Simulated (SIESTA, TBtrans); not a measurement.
# Green-function transport: 5 atomic layers of Si(001), Si-terminated, between Al(100) leads (relaxed at zero bias, lead layers held), first of a series, part 2 of 4

How does the conductance change along a series of junctions, the first being 5 atomic layers of Si(001), Si-terminated, between Al(100) leads (relaxed at zero bias, lead layers held)? The current runs along the third cell vector; the first and last atoms are layers of the leads.

SIESTA 5.4.2 and TBtrans 5.4.2; PBE, numerical atomic orbitals (DZP), PseudoDojo norm-conserving files converted to PSML; Green functions with half-infinite leads (the session's first sound run).

So far. Step 2 (Relaxing the channel): The path lists 9 of the run's 10 geometries; the energy of the last one is missing from the table. From the first geometry to the last the energy changes by -0.813 eV. Step 3 (One principal layer of the lead): SIESTA lists orbital radii in bohr. The longest on the lead's atoms, 7.97 bohr, is 4.22 Å, so two such orbitals overlap up to 8.43 Å; the nearest atoms of layers two apart are 10.30 Å apart.

### Step 4. Self-consistent junction, 0 V, 31 atoms, case layers 5

This step: PBE, numerical atomic orbitals (DZP), PseudoDojo norm-conserving files converted to PSML; periodic run of the junction (SIESTA 5.4.2).

System of this step: 5 atomic layers of Si(001), Si-terminated, between Al(100) leads as built, then relaxed. The cell holds 31 atoms: 26 Al and 5 Si. Its edges and angles: a = 4.040 Å, b = 4.040 Å, c = 32.083 Å, α = 90.0°, β = 90.0°, γ = 90.0°. Regions: left electrode layer, 8 atoms (8 Al); scattering region, 15 atoms (10 Al and 5 Si); right electrode layer, 8 atoms (8 Al). The structure's axis is c.

The junction runs as a periodic cell, and its Hamiltonian is saved for the transmission.

DEV.fdf reads:

```
SystemLabel DEV
NumberOfAtoms 31
NumberOfSpecies 2
%block ChemicalSpeciesLabel
  1 13 Al
  2 14 Si
%endblock ChemicalSpeciesLabel
LatticeConstant 1.0 Ang
%block LatticeVectors
  4.040000 0.000000 0.000000
  0.000000 4.040000 0.000000
  0.000000 0.000000 32.082907
%endblock LatticeVectors
AtomicCoordinatesFormat Ang
%block AtomicCoordinatesAndAtomicSpecies
  0.000000 0.000000 1.010000 1
  2.020000 2.020000 1.010000 1
  2.020000 0.000000 3.030000 1
  0.000000 2.020000 3.030000 1
  0.000000 0.000000 5.050000 1
  2.020000 2.020000 5.050000 1
  2.020000 0.000000 7.070000 1
  0.000000 2.020000 7.070000 1
  -0.000000 0.000000 8.974764 1
  2.020000 2.020000 9.037602 1
  2.020000 -0.000000 10.928249 1
  -0.000000 2.020000 10.997304 1
  -0.000000 0.000000 12.553436 2
  2.020000 -0.000000 13.780927 2
  2.020000 2.020000 15.034284 2
  -0.000000 2.020000 16.288698 2
  -0.000000 -0.000000 17.522325 2
  2.020000 -0.000000 19.087609 1
  -0.000000 2.020000 19.156295 1
  0.000000 -0.000000 21.129665 1
  2.020000 2.020000 21.062296 1
  2.020000 -0.000000 23.064387 1
  0.000000 2.020000 23.046232 1
  0.000000 0.000000 25.012907 1
  2.020000 2.020000 25.012907 1
  2.020000 0.000000 27.032907 1
  0.000000 2.020000 27.032907 1
  0.000000 0.000000 29.052907 1
  2.020000 2.020000 29.052907 1
  2.020000 0.000000 31.072907 1
  0.000000 2.020000 31.072907 1
%endblock AtomicCoordinatesAndAtomicSpecies
XC.Functional GGA
XC.Authors PBE
PAO.BasisSize DZP
PAO.EnergyShift 0.01 Ry
PAO.SplitNorm 0.15
Mesh.Cutoff 250 Ry
ElectronicTemperature 300 K
Spin non-polarized
MaxSCFIterations 200
SCF.MustConverge true
SCF.DM.Tolerance 0.0001
SCF.H.Tolerance 0.001 eV
SCF.Mixer.Method Pulay
SCF.Mixer.Weight 0.05
SCF.Mixer.History 10
WriteMullikenPop 1
%block kgrid.MonkhorstPack
  6 0 0 0.0
  0 6 0 0.0
  0 0 2 0.0
%endblock kgrid.MonkhorstPack
%block TS.Elecs
  Left
  Right
%endblock TS.Elecs
%block TS.Elec.Left
  HS ELEC.TSHS
  DM-init bulk
  chemical-potential Left
  semi-inf-direction -A3
  electrode-position 1
  bulk true
  Eta 0.0001 eV
  Out-of-core true
  tbt.Out-of-core false
%endblock TS.Elec.Left
%block TS.Elec.Right
  HS ELEC.TSHS
  DM-init bulk
  chemical-potential Right
  semi-inf-direction +A3
  electrode-position end -1
  bulk true
  Eta 0.0001 eV
  Out-of-core true
  tbt.Out-of-core false
%endblock TS.Elec.Right
%block TS.ChemPots
  Left
  Right
%endblock TS.ChemPots
%block TS.ChemPot.Left
  mu V/2
  contour.eq
    begin
      C-Left
      T-Left
    end
%endblock TS.ChemPot.Left
%block TS.Contour.C-Left
  part circle
  from -30.0 eV + V/2 to -10 kT + V/2
  points 25
  method g-legendre
%endblock TS.Contour.C-Left
%block TS.Contour.T-Left
  part tail
  from prev to inf
  points 10
  method g-fermi
%endblock TS.Contour.T-Left
%block TS.ChemPot.Right
  mu -V/2
  contour.eq
    begin
      C-Right
      T-Right
    end
%endblock TS.ChemPot.Right
%block TS.Contour.C-Right
  part circle
  from -30.0 eV - V/2 to -10 kT - V/2
  points 25
  method g-legendre
%endblock TS.Contour.C-Right
%block TS.Contour.T-Right
  part tail
  from prev to inf
  points 10
  method g-fermi
%endblock TS.Contour.T-Right
TS.Elecs.Neglect.Principal true
TS.Contours.Eq.Pole 2.5 eV
%block TS.Contours.nEq
  neq
%endblock TS.Contours.nEq
%block TS.Contour.nEq.neq
  part line
  from -|V|/2 - 5 kT to |V|/2 + 5 kT
  delta 0.02 eV
  method mid-rule
%endblock TS.Contour.nEq.neq
Diag.ParallelOverK true
SaveElectrostaticPotential true
DM.UseSaveDM true
SolutionMethod diagon
TS.HS.Save true
```

Started as:

```bash
> OMP_NUM_THREADS=1 mpirun -n 4 siesta DEV.fdf > s0.scf0.out
```

What it wrote:

```text
[set-up: chosen lines alone; mixer, timer, moment and ruler lines and repeats of a warning are left out throughout]
                           *  WELCOME TO SIESTA  *
reinit: Reading from file DEV.fdf
reinit: System Label: DEV
# WARNING: This information might be incomplete!
siesta: System type = bulk
initatomlists: Number of atoms, orbitals, and projectors:     31   403   558
redata: Spin configuration                          = none
redata: Mesh Cutoff                                 =   250.0000 Ry
redata: Max. number of SCF Iter                     =      200
Total number of electrons:    98.000000
siesta: k-grid: Number of k-points = 46
Attempting to read DM from file... Failed...
InitMesh: MESH = 40 x 40 x 320 = 512000
InitMesh: Mesh cutoff (required, used) =   250.000   270.931 Ry
[...]
iscf     Eharris(eV)        E_KS(eV)     FreeEng(eV)     dDmax    Ef(eV) dHmax(eV)
   scf:    1    -2115.916583    -2206.453150    -2206.472059  1.749933 -4.594119 14.497865
   scf:    2    -2058.405473    -2167.674052    -2167.698011  0.026669 -4.546129 39.623167
   scf:    3    -2210.158688    -2210.783205    -2210.802035  0.022059 -4.574247  1.032695
   scf:    4    -2210.840642    -2210.835819    -2210.854793  0.003170 -4.573266  0.876653
   scf:    5    -2210.833167    -2210.853078    -2210.872054  0.001342 -4.573105  0.670567
   scf:    6    -2210.903440    -2210.885664    -2210.904761  0.004092 -4.572560  0.370008
   scf:    7    -2210.928804    -2210.909392    -2210.928646  0.006074 -4.574160  0.211285
   scf:    8    -2210.929505    -2210.920319    -2210.939715  0.004166 -4.574998  0.127342
   scf:    9    -2210.938147    -2210.930494    -2210.950018  0.008102 -4.577781  0.179539
   scf:   10    -2210.929469    -2210.931367    -2210.950790  0.001392 -4.579109  0.185128
   scf:   11    -2210.934113    -2210.933784    -2210.953176  0.004341 -4.581176  0.105019
   scf:   12    -2210.934426    -2210.934112    -2210.953469  0.001241 -4.582043  0.103731
   scf:   13    -2210.934759    -2210.934562    -2210.953873  0.000857 -4.582831  0.009007
   scf:   14    -2210.934788    -2210.934676    -2210.953965  0.000823 -4.583447  0.006417
   scf:   15    -2210.934825    -2210.934752    -2210.954017  0.000820 -4.584097  0.004056
   scf:   16    -2210.934818    -2210.934786    -2210.954034  0.000449 -4.584515  0.002111
   scf:   17    -2210.934792    -2210.934789    -2210.954035  0.000065 -4.584568  0.001712
   scf:   18    -2210.934795    -2210.934792    -2210.954036  0.000044 -4.584613  0.001501
   scf:   19    -2210.934800    -2210.934796    -2210.954037  0.000066 -4.584680  0.000635
SCF Convergence by DM+H criterion
max |DM_out - DM_in|         :     0.0000663996
max |H_out - H_in|      (eV) :     0.0006346032
SCF cycle converged after 19 iterations
[...]
siesta: E_KS(eV) =            -2210.9348
[...]
Max    0.504870    constrained
[...]
siesta: Final energy (eV):
siesta:  Band Struct. =    -910.204827
siesta:       Kinetic =     813.392640
siesta:       Hartree =      74.466735
siesta:         Edftu =       0.000000
siesta:       Eso     =       0.000000
siesta:    Ext. field =       0.000000
siesta:         Exch. =    -839.918144
siesta:         Corr. =    -138.501089
siesta:     Bulk bias =       0.000000
siesta:   Exch.-corr. =    -978.419233
siesta:  Ion-electron =    -882.809831
siesta:       Ion-ion =   -1237.565107
siesta:       Ekinion =       0.000000
siesta: D3 dispersion =       0.000000
siesta:         Total =   -2210.934796
siesta:         Fermi =      -4.584680
siesta: Atomic forces (eV/Ang):
siesta:      1    0.000000    0.000000   -0.008601
siesta:      2   -0.000000    0.000000    0.047830
siesta:      3   -0.000000    0.000000    0.016680
siesta:      4    0.000000   -0.000000   -0.058557
siesta:      5   -0.000000   -0.000000   -0.084883
siesta:      6    0.000000    0.000000    0.039089
siesta:      7   -0.000000   -0.000000   -0.209096
siesta:      8   -0.000000    0.000000   -0.335766
siesta:      9   -0.000000   -0.000000   -0.118824
siesta:     10   -0.000000    0.000000    0.105666
siesta:     11    0.000000    0.000000   -0.373131
siesta:     12   -0.000000    0.000000   -0.026563
siesta:     13    0.000000    0.000000   -0.054290
siesta:     14    0.000000   -0.000000    0.504870
siesta:     15   -0.000000    0.000000    0.008946
siesta:     16    0.000000   -0.000000   -0.450815
siesta:     17    0.000000    0.000000    0.100197
siesta:     18    0.000000   -0.000000    0.043382
siesta:     19   -0.000000   -0.000000    0.385911
siesta:     20   -0.000000    0.000000    0.105374
siesta:     21   -0.000000   -0.000000   -0.099317
siesta:     22    0.000000   -0.000000    0.017697
siesta:     23    0.000000   -0.000000   -0.003916
siesta:     24    0.000000    0.000000    0.258648
siesta:     25   -0.000000   -0.000000    0.137443
siesta:     26    0.000000   -0.000000    0.074358
siesta:     27    0.000000   -0.000000   -0.001758
siesta:     28    0.000000    0.000000    0.024341
siesta:     29   -0.000000   -0.000000   -0.032642
siesta:     30    0.000000   -0.000000   -0.008471
siesta:     31   -0.000000    0.000000   -0.003668
siesta: ----------------------------------------
siesta:    Tot    0.000000   -0.000000    0.000131
[...]
WARNING: BASIS_ENTHALPY and BASIS_HARRIS_ENTHALPY files are deprecated. They will be removed in future releases.
[...]
Mulliken Atomic Populations:
Atom #   charge [q] valence [e]  Species
     1    -0.000745    3.000745  Al
     2    -0.001567    3.001567  Al
     3    -0.002885    3.002885  Al
     4    -0.002316    3.002316  Al
     5    -0.005933    3.005933  Al
     6    -0.011536    3.011536  Al
     7     0.028234    2.971766  Al
     8     0.022130    2.977870  Al
     9     0.096766    2.903234  Al
    10     0.009301    2.990699  Al
    11    -0.004822    3.004822  Al
    12    -0.208344    3.208344  Al
    13     0.035994    3.964006  Si
    14     0.035132    3.964868  Si
    15     0.021302    3.978698  Si
    16     0.036253    3.963747  Si
    17     0.039883    3.960117  Si
    18    -0.207742    3.207742  Al
    19    -0.009320    3.009320  Al
    20     0.080549    2.919451  Al
    21     0.001580    2.998420  Al
    22     0.028088    2.971912  Al
    23     0.034006    2.965994  Al
    24     0.009502    2.990498  Al
    25     0.003623    2.996377  Al
    26    -0.006987    3.006987  Al
    27    -0.010527    3.010527  Al
    28    -0.001821    3.001821  Al
    29    -0.002502    3.002502  Al
    30    -0.002692    3.002692  Al
    31    -0.002604    3.002604  Al
--------------------
 Total     0.000000
[...]
Job completed
Job completed
```

Wall time 1.9 min (4 MPI ranks of Arm Neoverse V2, shared host); peak memory 1.6 GiB.

This step gave:

```
free energy  : -2210.9540 eV
Fermi energy : -4.585 eV
orbitals     : 403
lead step    : -0.03297 eV
```

This run is periodic; the leads' self-energies come in only at the next step. Counted from each run's Fermi level, the end layer's on-site energies lie 0.033 eV from those of the bulk electrode, a small step on average. The largest force on an atom between the electrode layers is 0.50 eV/Å.

### Step 5. Transmission at zero bias, 31 atoms, case layers 5

This step: PBE, numerical atomic orbitals (DZP), PseudoDojo norm-conserving files converted to PSML; Hamiltonian of the periodic cell between leads' self-energies (TBtrans 5.4.2).

T(E) comes from the Green function of the saved Hamiltonian with both leads attached, energy by energy.

TBT.fdf reads:

```
TS.Voltage 0 eV
TBT.HS DEV.TSHS
%block TBT.k
  12 0 0 0.0
  0 12 0 0.0
  0 0 1 0.0
%endblock TBT.k
%block TBT.Contour.line
  from -1.02 eV to 1.02 eV
  delta 0.04 eV
  method mid-rule
%endblock TBT.Contour.line
TBT.T.Bulk true
TBT.DOS.Gf true
TBT.T.Eig 0
TBT.Elecs.Eta 0.0001 eV
%include DEV.fdf
```

Started as:

```bash
> OMP_NUM_THREADS=1 mpirun -n 4 tbtrans TBT.fdf > s0.tbt0.out
```

What it wrote:

```text
[set-up: chosen lines alone; mixer, timer, moment and ruler lines and repeats of a warning are left out throughout]
                           *  WELCOME TO TBtrans  *
reinit: Reading from file TBT.fdf
reinit: System Label: DEV
tbt: Number of transport k-points = 74
tbt: Electronic temperature (reference)             =  300.0000 K
tbt: No applied bias
tbt:           >> Electrodes <<
tbt: >> Left
tbt:   Chemical shift                               =    0.000000 eV
tbt:   Electronic temperature                       =  300.000000 K
tbt:   Electrode self-energy imaginary Eta          =  0.1000E-03 eV
tbt: >> Right
tbt:   Chemical shift                               =    0.000000 eV
tbt:   Electronic temperature                       =  300.000000 K
tbt:   Electrode self-energy imaginary Eta          =  0.1000E-03 eV
ts:              >> TBtrans contour <<
 Left principal cell is perfect!
 Right principal cell is perfect!
Region (15): [A]-device
  [ 9 -- 23 ]
  [ 1 -- 8 ]
  [ 9 -- 15 ]
  [ 24 -- 31 ]
  [ 17 -- 23 ]
Region (2): [TRI] device region
tbt: [memory] sum of electrode and sparse: 22.714 MB
tbt: Estimated file size of DEV.TBT.nc: 5.853 MB
[...]
Currents (ensure entire Fermi function window):
Left -> Right, V [V] / I [A]:  0.00000     V /  0.00000     A
Left -> Right, V [V] / P [W]:  0.00000     V /  0.00000     W
```

Wall time 1.9 min (4 MPI ranks); peak memory 0.26 GiB.

This step gave:

```yaml
transmission_at_the_fermi_level: 0.6897
open_channels_of_the_lead: 3.173
conductance: 0.7005 G₀
conductance_per_area: 3.33e14 S/m²
```

One spin. The transmission by energy, zero at the Fermi level:

| energy (eV) | transmission |
| --- | --- |
| -1.000 | 0.748 |
| -0.960 | 0.740 |
| -0.880 | 0.737 |
| -0.840 | 0.702 |
| -0.800 | 0.688 |
| -0.720 | 0.674 |
| -0.680 | 0.650 |
| -0.640 | 0.631 |
| -0.560 | 0.593 |
| -0.520 | 0.588 |
| -0.440 | 0.608 |
| -0.400 | 0.616 |
| -0.360 | 0.642 |
| -0.280 | 0.679 |
| -0.240 | 0.700 |
| -0.200 | 0.714 |
| -0.120 | 0.720 |
| -0.080 | 0.728 |
| -0.040 | 0.701 |
| 0.000 | 0.690 |
| 0.040 | 0.697 |
| 0.080 | 0.723 |
| 0.120 | 0.714 |
| 0.200 | 0.718 |
| 0.240 | 0.752 |
| 0.280 | 0.826 |
| 0.320 | 0.867 |
| 0.360 | 0.852 |
| 0.400 | 0.856 |
| 0.440 | 0.812 |
| 0.520 | 0.874 |
| 0.560 | 0.873 |
| 0.640 | 0.908 |
| 0.680 | 0.939 |
| 0.720 | 0.979 |
| 0.800 | 0.999 |
| 0.840 | 0.994 |
| 0.880 | 1.03 |
| 0.960 | 1.06 |
| 1.000 | 1.09 |

At the mean Fermi level; k in fractions of b1, b2. Transmission by k, the first 40 of 74 rows:

| k1 | k2 | weight | t |
| --- | --- | --- | --- |
| -0.4167 | 0 | 0.01389 | 0.1981 |
| -0.3333 | 0 | 0.01389 | 0.6872 |
| -0.25 | 0 | 0.01389 | 0.9732 |
| -0.1667 | 0 | 0.01389 | 1.078 |
| -0.08333 | 0 | 0.01389 | 1.731 |
| 0 | 0 | 0.006944 | 2.046 |
| 0.5 | 0 | 0.006944 | 0.02614 |
| -0.4167 | 0.08333 | 0.01389 | 0.02191 |
| -0.3333 | 0.08333 | 0.01389 | 0.81 |
| -0.25 | 0.08333 | 0.01389 | 0.2142 |
| -0.1667 | 0.08333 | 0.01389 | 0.3199 |
| -0.08333 | 0.08333 | 0.01389 | 1.058 |
| 0 | 0.08333 | 0.01389 | 1.749 |
| 0.08333 | 0.08333 | 0.01389 | 1.058 |
| 0.1667 | 0.08333 | 0.01389 | 0.3199 |
| 0.25 | 0.08333 | 0.01389 | 0.2142 |
| 0.3333 | 0.08333 | 0.01389 | 0.81 |
| 0.4167 | 0.08333 | 0.01389 | 0.02191 |
| 0.5 | 0.08333 | 0.01389 | 0.003151 |
| -0.4167 | 0.1667 | 0.01389 | 0.5007 |
| -0.3333 | 0.1667 | 0.01389 | 0.7757 |
| -0.25 | 0.1667 | 0.01389 | 0.7709 |
| -0.1667 | 0.1667 | 0.01389 | 0.6477 |
| -0.08333 | 0.1667 | 0.01389 | 0.3356 |
| 0 | 0.1667 | 0.01389 | 1.183 |
| 0.08333 | 0.1667 | 0.01389 | 0.3356 |
| 0.1667 | 0.1667 | 0.01389 | 0.6477 |
| 0.25 | 0.1667 | 0.01389 | 0.7709 |
| 0.3333 | 0.1667 | 0.01389 | 0.7757 |
| 0.4167 | 0.1667 | 0.01389 | 0.5007 |
| 0.5 | 0.1667 | 0.01389 | 0.2118 |
| -0.4167 | 0.25 | 0.01389 | 0.737 |
| -0.3333 | 0.25 | 0.01389 | 0.8581 |
| -0.25 | 0.25 | 0.01389 | 0.835 |
| -0.1667 | 0.25 | 0.01389 | 0.7714 |
| -0.08333 | 0.25 | 0.01389 | 0.2067 |
| 0 | 0.25 | 0.01389 | 1.067 |
| 0.08333 | 0.25 | 0.01389 | 0.2067 |
| 0.1667 | 0.25 | 0.01389 | 0.7714 |
| 0.25 | 0.25 | 0.01389 | 0.835 |

Mulliken DOS an atom, one spin over height of the atomic layer and energy from the Fermi level.

Values in states/eV, 22 rows by 10 columns, each cell a mean:
```
0.209 0.242 0.215 0.207 0.202 0.207 0.213 0.227 0.248 0.220
0.187 0.243 0.219 0.202 0.193 0.201 0.218 0.241 0.249 0.208
0.180 0.239 0.220 0.198 0.182 0.202 0.227 0.234 0.220 0.174
0.165 0.228 0.223 0.202 0.179 0.200 0.218 0.220 0.205 0.159
0.161 0.219 0.211 0.185 0.154 0.181 0.205 0.209 0.195 0.154
0.161 0.214 0.202 0.175 0.143 0.170 0.197 0.205 0.195 0.156
0.165 0.224 0.220 0.191 0.198 0.230 0.247 0.269 0.235 0.185
0.162 0.214 0.217 0.178 0.137 0.181 0.219 0.210 0.195 0.152
0.162 0.225 0.239 0.199 0.142 0.197 0.232 0.218 0.196 0.152
0.153 0.201 0.189 0.159 0.124 0.164 0.199 0.197 0.183 0.145
0.162 0.208 0.216 0.167 0.107 0.154 0.197 0.193 0.190 0.158
0.169 0.198 0.182 0.143 0.104 0.149 0.194 0.197 0.201 0.173
0.166 0.200 0.183 0.141 0.106 0.136 0.177 0.196 0.211 0.184
0.154 0.187 0.173 0.131 0.099 0.129 0.170 0.184 0.188 0.155
0.155 0.186 0.178 0.131 0.098 0.132 0.177 0.185 0.186 0.150
0.171 0.192 0.171 0.123 0.095 0.125 0.171 0.179 0.185 0.151
0.179 0.301 0.442 0.304 0.102 0.136 0.182 0.180 0.178 0.140
0.168 0.190 0.176 0.126 0.100 0.126 0.177 0.189 0.204 0.171
0.168 0.193 0.185 0.134 0.108 0.131 0.183 0.189 0.198 0.158
0.160 0.186 0.184 0.136 0.109 0.133 0.182 0.179 0.182 0.149
0.166 0.196 0.202 0.149 0.115 0.144 0.195 0.188 0.190 0.158
0.158 0.181 0.184 0.135 0.115 0.134 0.181 0.178 0.187 0.159
```
Columns: height of the atomic layer (Å) from 9.01 to 23.1 (not evenly spaced); rows upwards: energy from the Fermi level (eV) from -1 to 1.

One spin. The open channels of the lead by energy, zero at the Fermi level:

| energy (eV) | open channels of the lead |
| --- | --- |
| -1.000 | 3.09 |
| -0.960 | 3.14 |
| -0.880 | 3.14 |
| -0.840 | 3.09 |
| -0.800 | 3.09 |
| -0.720 | 3.03 |
| -0.680 | 3.03 |
| -0.640 | 3.03 |
| -0.560 | 3.01 |
| -0.520 | 3.01 |
| -0.440 | 3.01 |
| -0.400 | 3.06 |
| -0.360 | 3.12 |
| -0.280 | 3.14 |
| -0.240 | 3.20 |
| -0.200 | 3.26 |
| -0.120 | 3.26 |
| -0.080 | 3.31 |
| -0.040 | 3.31 |
| 0.000 | 3.17 |
| 0.040 | 3.23 |
| 0.080 | 3.23 |
| 0.120 | 3.17 |
| 0.200 | 3.13 |
| 0.240 | 3.13 |
| 0.280 | 3.19 |
| 0.360 | 3.35 |
| 0.400 | 3.35 |
| 0.440 | 3.30 |
| 0.520 | 3.55 |
| 0.560 | 3.55 |
| 0.640 | 3.60 |
| 0.680 | 3.60 |
| 0.720 | 3.66 |
| 0.800 | 3.60 |
| 0.840 | 3.49 |
| 0.880 | 3.55 |
| 0.960 | 3.60 |
| 1.000 | 3.66 |

One spin; device region. Table of density of states, device by energy, zero at the Fermi level; read off at these points:

| energy (eV) | density of states, device (states/eV) |
| --- | --- |
| -1.000 | 2.45 |
| -0.960 | 2.48 |
| -0.880 | 2.65 |
| -0.840 | 2.60 |
| -0.800 | 2.45 |
| -0.720 | 2.46 |
| -0.680 | 2.65 |
| -0.640 | 2.54 |
| -0.560 | 2.37 |
| -0.520 | 4.11 |
| -0.440 | 2.37 |
| -0.400 | 2.53 |
| -0.360 | 2.37 |
| -0.280 | 2.38 |
| -0.240 | 2.43 |
| -0.200 | 2.48 |
| -0.120 | 2.78 |
| -0.080 | 2.60 |
| -0.040 | 2.75 |
| 0.000 | 2.51 |
| 0.040 | 2.68 |
| 0.080 | 2.73 |
| 0.120 | 2.55 |
| 0.200 | 2.65 |
| 0.240 | 2.98 |
| 0.280 | 3.26 |
| 0.360 | 2.58 |
| 0.400 | 2.67 |
| 0.440 | 4.01 |
| 0.520 | 2.76 |
| 0.560 | 2.74 |
| 0.640 | 2.88 |
| 0.680 | 3.00 |
| 0.720 | 2.98 |
| 0.800 | 3.05 |
| 0.840 | 3.62 |
| 0.880 | 3.13 |
| 0.960 | 3.32 |
| 1.000 | 3.39 |

The conductance is 0.701 G0. By hand: With G0 = 2e²/h = 77.48 µS, G = 0.701 × 77.48 µS = 54.3 µS, a resistance of 18.4 kΩ a cell. Per area that is a resistance of 0.00301 Ω µm², or 2.36 fΩ m² once the contact resistance of the lead's 3.234 channels (thermal mean) is taken off.

(Continued in part 3 of 4.)

[Logs are printed without paths, hosts, clocks, repeated set-up lines and the standing remarks that a program may print on its own settings, such as how far it seeks lower states.]

[Hosts, paths, dates, database ids (printed as entryN), source tags and the programs' standing remarks are cut or masked in the printed files.]

[The hand estimate by Mott's formula is printed only where it lies within 25 % of the full integral.]
